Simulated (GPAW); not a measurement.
# The basis that the transmission of a carbon nanotube (3, 3); one C replaced by O needs, part 2 of 2

How well does a carbon nanotube (3, 3); one C replaced by O conduct at low bias, and how far do basis and functional move the answer?

GPAW 26.7.0; GPAW LCAO, PAW setups; Landauer transmission from Green's functions with principal layers (ASE), zero bias.

So far, transmission at the Fermi level (one spin): step 2 (GPAW, szp, PBE, GPAW) 1.29; step 3 (basis sz(dzp), PBE, GPAW) 1.08; step 4 (RPBE) 1.34.

## (7) Other settings

One more run, with changed settings.

This step: GPAW LCAO, PAW setups; Landauer transmission from Green's functions with principal layers (ASE), zero bias (GPAW 26.7.0).

run.py reads:

```python
import json
import numpy as np
from ase import Atoms
from ase.transport.calculators import TransportCalculator
from gpaw import GPAW, FermiDirac
from gpaw.lcao.tools import get_lcao_hamiltonian
from scipy.linalg import eigh

# The junction with lead layers at both ends, along the third cell vector
device = Atoms(
    ['C', 'C', 'C', 'C', 'C', 'C', 'C', 'C', 'C', 'C', 'C', 'C', 'C', 'C', 'C', 'C', 'C', 'C', 'C', 'C', 'C', 'C', 'C', 'C', 'C', 'C', 'C', 'C', 'C', 'C', 'C', 'C', 'C', 'C', 'C', 'C', 'C', 'C', 'C', 'C', 'C', 'C', 'C', 'C', 'C', 'C', 'C', 'C', 'C', 'C', 'C', 'C', 'C', 'C', 'C', 'C', 'C', 'C', 'C', 'C', 'C', 'C', 'C', 'C', 'C', 'C', 'C', 'C', 'C', 'O', 'C', 'C', 'C', 'C', 'C', 'C', 'C', 'C', 'C', 'C', 'C', 'C', 'C', 'C', 'C', 'C', 'C', 'C', 'C', 'C', 'C', 'C', 'C', 'C', 'C', 'C', 'C', 'C', 'C', 'C', 'C', 'C', 'C', 'C', 'C', 'C', 'C', 'C', 'C', 'C', 'C', 'C', 'C', 'C', 'C', 'C', 'C', 'C', 'C', 'C', 'C', 'C', 'C', 'C', 'C', 'C', 'C', 'C', 'C', 'C', 'C', 'C', 'C', 'C', 'C', 'C', 'C', 'C', 'C', 'C', 'C', 'C', 'C', 'C'],
    positions=[
        [4.12267, 6.72967, 0.61488],
        [5.01700, 7.79550, 0.61488],
        [5.01700, 4.27250, 0.61488],
        [6.38720, 4.03090, 0.61488],
        [7.59213, 7.34143, 0.61488],
        [8.06800, 6.03400, 0.61488],
        [4.00000, 6.03400, 1.84463],
        [4.47587, 4.72657, 1.84463],
        [5.68080, 8.03710, 1.84463],
        [7.05100, 7.79550, 1.84463],
        [7.05100, 4.27250, 1.84463],
        [7.94534, 5.33833, 1.84463],
        [4.12267, 6.72967, 3.07439],
        [5.01700, 7.79550, 3.07439],
        [5.01700, 4.27250, 3.07439],
        [6.38720, 4.03090, 3.07439],
        [7.59213, 7.34143, 3.07439],
        [8.06800, 6.03400, 3.07439],
        [4.00000, 6.03400, 4.30415],
        [4.47587, 4.72657, 4.30415],
        [5.68080, 8.03710, 4.30415],
        [7.05100, 7.79550, 4.30415],
        [7.05100, 4.27250, 4.30415],
        [7.94534, 5.33833, 4.30415],
        [4.12267, 6.72967, 5.53390],
        [5.01700, 7.79550, 5.53390],
        [5.01700, 4.27250, 5.53390],
        [6.38720, 4.03090, 5.53390],
        [7.59213, 7.34143, 5.53390],
        [8.06800, 6.03400, 5.53390],
[... 108 atom lines left out ...]
        [4.00000, 6.03400, 28.89927],
        [4.47587, 4.72657, 28.89927],
        [5.68080, 8.03710, 28.89927],
        [7.05100, 7.79550, 28.89927],
        [7.05100, 4.27250, 28.89927],
        [7.94534, 5.33833, 28.89927]],
    cell=[[12.068, 0.0, 0.0], [0.0, 12.068, 0.0], [0.0, 0.0, 29.51415]],
    pbc=True)

# One principal layer of the lead: the first 36 atoms of the device
lead = Atoms(
    ['C', 'C', 'C', 'C', 'C', 'C', 'C', 'C', 'C', 'C', 'C', 'C', 'C', 'C', 'C', 'C', 'C', 'C', 'C', 'C', 'C', 'C', 'C', 'C', 'C', 'C', 'C', 'C', 'C', 'C', 'C', 'C', 'C', 'C', 'C', 'C'],
    positions=[
        [4.12267, 6.72967, 0.61488],
        [5.01700, 7.79550, 0.61488],
        [5.01700, 4.27250, 0.61488],
        [6.38720, 4.03090, 0.61488],
        [7.59213, 7.34143, 0.61488],
        [8.06800, 6.03400, 0.61488],
        [4.00000, 6.03400, 1.84463],
        [4.47587, 4.72657, 1.84463],
        [5.68080, 8.03710, 1.84463],
        [7.05100, 7.79550, 1.84463],
        [7.05100, 4.27250, 1.84463],
        [7.94534, 5.33833, 1.84463],
        [4.12267, 6.72967, 3.07439],
        [5.01700, 7.79550, 3.07439],
        [5.01700, 4.27250, 3.07439],
        [6.38720, 4.03090, 3.07439],
        [7.59213, 7.34143, 3.07439],
        [8.06800, 6.03400, 3.07439],
        [4.00000, 6.03400, 4.30415],
        [4.47587, 4.72657, 4.30415],
        [5.68080, 8.03710, 4.30415],
        [7.05100, 7.79550, 4.30415],
        [7.05100, 4.27250, 4.30415],
        [7.94534, 5.33833, 4.30415],
        [4.12267, 6.72967, 5.53390],
        [5.01700, 7.79550, 5.53390],
        [5.01700, 4.27250, 5.53390],
        [6.38720, 4.03090, 5.53390],
        [7.59213, 7.34143, 5.53390],
        [8.06800, 6.03400, 5.53390],
        [4.00000, 6.03400, 6.76366],
        [4.47587, 4.72657, 6.76366],
        [5.68080, 8.03710, 6.76366],
        [7.05100, 7.79550, 6.76366],
        [7.05100, 4.27250, 6.76366],
        [7.94534, 5.33833, 6.76366]],
    cell=[[12.068, 0.0, 0.0], [0.0, 12.068, 0.0], [0.0, 0.0, 7.37854]],
    pbc=True)

settings = dict(mode='lcao', basis='DZP', xc='PBE', h=0.18,
                occupations=FermiDirac(0.1), maxiter=100,
                mixer=dict(beta=0.1, nmaxold=8, weight=100.0),
                convergence=dict(density=0.0001))
energies = np.arange(-3, 3 + 1e-9, 0.075)
eta = 0.0001
n1, n2 = 1, 1
# k and -k transmit alike, so half of the mesh across the current serves
mesh = [(i, j) for i in range(n1) for j in range(n2) if (i, j) <= (-i % n1, -j % n2)]
weights = np.array([1 if (i, j) == (-i % n1, -j % n2) else 2 for i, j in mesh]) / (n1 * n2)


def ground_state(atoms, size, txt):
    atoms.calc = GPAW(kpts={'size': size, 'gamma': True}, symmetry={'tolerance': 1e-3}, txt=txt, **settings)
    atoms.get_potential_energy()
    return atoms.calc.get_fermi_level()


def blocks(atoms, fermi, points, nz, cells):
    """H - E_F S and S between cell 0 and the cells above it, at each point across the current."""
    kz = np.arange(nz) / nz
    calc = atoms.calc.fixed_density(kpts=[(*k, z) for k in points for z in kz], symmetry='off', txt=None)
    H, S = get_lcao_hamiltonian(calc)
    H = (H - fermi * S).reshape(len(H), len(points), nz, *S.shape[1:])
    S = S.reshape(H.shape[1:])
    phases = [np.exp(-2j * np.pi * kz * R) / nz for R in cells]
    return [(np.einsum('skzij,z->ksij', H, p), np.einsum('kzij,z->kij', S, p)) for p in phases]


def pair(a, b):
    return np.block([[a, b], [b.T.conj(), a]])


def count_channels(h, s, cells, nk=240):
    """Half the number of times that the lead's bands cross each energy, unfolded to its shortest repeat."""
    b = len(h) // cells
    bands = []
    for k in (np.arange(nk + 1) + 0.5) / nk:
        hk, sk = h[:b, :b].copy(), s[:b, :b].copy()
        for R in range(1, cells):
            phase, block = np.exp(2j * np.pi * k * R), slice(R * b, (R + 1) * b)
            hk += h[:b, block] * phase + (h[:b, block] * phase).T.conj()
            sk += s[:b, block] * phase + (s[:b, block] * phase).T.conj()
        w, u = eigh(sk)
        x = u[:, w > 1e-5] / w[w > 1e-5]**0.5  # drop near-dependent combinations
        bands.append(np.r_[eigh(x.T.conj() @ hk @ x, eigvals_only=True), [1e9] * (w <= 1e-5).sum()])
    below = np.array(bands)[:, :, None] < energies
    return (below[1:] != below[:-1]).sum((0, 1)) / 2


fermi_lead = ground_state(lead, (1, 1, 15), 'lead.txt')
fermi_device = ground_state(device, (1, 1, 3), 'device.txt')
T, channels, eigen, tail, misfit, shifts = [], [], [], 0.0, 0.0, []
for first in range(0, len(mesh), 5):
    points = [(i / n1, j / n2) for i, j in mesh[first:first + 5]]
    (H0k, S0k), (H1k, S1k), (H2k, _) = blocks(lead, fermi_lead, points, 5, range(3))
    [(Hk, Sk)] = blocks(device, fermi_device, points, 2, [0])
    tail = max(tail, abs(H2k).max())
    for H0, S0, H1, S1, H, S in zip(H0k, S0k, H1k, S1k, Hk, Sk):
        n = len(S0)
        # Shift the lead onto the potential of the device's first layer
        shift = ((H[:, 0, 0] - H0[:, 0, 0]) / S0[0, 0]).real.mean()
        shifts.append(shift)
        misfit = max(misfit, abs(H[:, :n, :n] - H0 - shift * S0).max())
        Tk, Ck, Ek = [], [], []
        for s in range(len(H)):
            t = s % len(H0)  # a lead without moments serves both spins
            h1, s1 = pair(H0[t] + shift * S0, H1[t] + shift * S1), pair(S0, S1)
            leads = dict(h1=h1, s1=s1, energies=energies, eta=eta, eta1=eta, eta2=eta)
            calc = TransportCalculator(h=H[s], s=S, eigenchannels=3, **leads)
            Tk.append(calc.get_transmission())
            Ek.append(np.sort(calc.eigenchannels_ne, axis=0)[::-1])
            Ck.append(count_channels(h1, s1, 6))
        T.append(Tk)
        channels.append(Ck)
        eigen.append(Ek)
T, channels = np.array(T), np.array(channels)
mean, open_channels = np.einsum('kse,k->se', T, weights), np.einsum('kse,k->se', channels, weights)

print(f'basis functions: device {len(S)}, principal layer {n}')
print(f'Fermi level: lead {fermi_lead:.4f} eV, device {fermi_device:.4f} eV; lead shifted by {np.mean(shifts):.4f} eV')
print(f'largest coupling past the next layer {tail:.2e} eV, largest misfit of the first layer {misfit:.3f} eV')
print('  E-E_F (eV)   ' + 'T (one spin)  channels')
for e, t, c in zip(energies, mean.T, open_channels.T):
    print(f'{e:10.3f}  ', *[f'{x:11.4e}' for x in t], *[f'{x:9.4f}' for x in c])

kT = 8.617333e-5 * 77
fine = np.linspace(energies[0], energies[-1], 4001)
both = np.exp(np.interp(fine, energies, np.log(np.maximum(mean.sum(0) * 2 / len(mean), 1e-30))))
fermi = lambda mu: 1 / (1 + np.exp(np.clip((fine - mu) / kT, -200, 200)))
slope = fermi(0) * (1 - fermi(0)) / kT
G = np.trapezoid(both * slope, fine) / 2
seebeck = -np.trapezoid(both * slope * fine, fine) / (2 * G * 77) * 1e6
print(f'conductance at 77 K: {G:.5g} G0 a cell; thermopower {seebeck:.4g} uV/K')
bias = [0.1, 0.2, 0.5, 1.0, 1.5, 2.0]
current = [38.74 * np.trapezoid(both * (fermi(V / 2) - fermi(-V / 2)), fine) for V in bias]
for V, I in zip(bias, current):
    print(f'current from the zero-bias T(E) at {V} V: {I:.5g} uA')
zero = abs(energies).argmin()
json.dump(dict(energies=energies.tolist(), T=mean.tolist(), channels=open_channels.tolist(), G=G, seebeck=seebeck,
               bias=bias, current=current, tail=tail, misfit=misfit, shift=np.mean(shifts), n_device=len(S), n_lead=n,
               fermi=[fermi_lead, fermi_device], energy=device.get_potential_energy(),
               moments=device.get_magnetic_moments().tolist(), mesh=mesh, weights=weights.tolist(),
               T_k=T[:, :, zero].tolist(), eigen=np.array(eigen[0]).tolist()), open('result.json', 'w'))
```

The run is started by

```bash
$ OMP_NUM_THREADS=1 OPENBLAS_NUM_THREADS=1 python run.py
```

Elapsed: 0.93 s, on 1 thread of Arm Neoverse V1, shared host; peak memory 0.1 GiB.

The program refused the input before any cycle.

The program's message: “FileNotFoundError: Could not find required basis set file "C.DZP.basis".”

The change that led to it: basis = "DZP".

## (8) Summary of results

```json
{
  "conductance": "1.29 G₀",
  "transmission at the Fermi level, mean of the spins": "1.29",
  "thermopower": "-2.74 μV/K"
}
```

What this shows: In the szp basis the junction conducts 1.29 G₀ at 77 K, with T = 1.29 a spin at the Fermi level; no smaller basis tried comes within 10 % of that conductance. At the Fermi level two eigenchannels carry the current (1.00 and 0.29). Measured against the first run (szp), the nearest curve is that of szp-RPBE (r.m.s. 0.085) and the farthest that of sz (0.75). Over the compared runs wall time goes from 269 s (sz) to 1439 s (szp-RPBE), on a shared host. The geometry was built from estimated bond lengths and not relaxed, so the numbers describe this model structure. The currents use the zero-bias T(E) throughout, which holds only while the bias is small against the distance to the nearest feature. The energy step is wider than the thermal energy, so the conductance and thermopower rest on interpolation of T(E).

[Logs are printed without paths, hosts, clocks, repeated set-up lines and the standing remarks that a program may print on its own settings, such as how far it seeks lower states.]

[Hosts, paths, dates, database ids (printed as entryN), source tags and the programs' standing remarks are cut or masked in the printed files.]
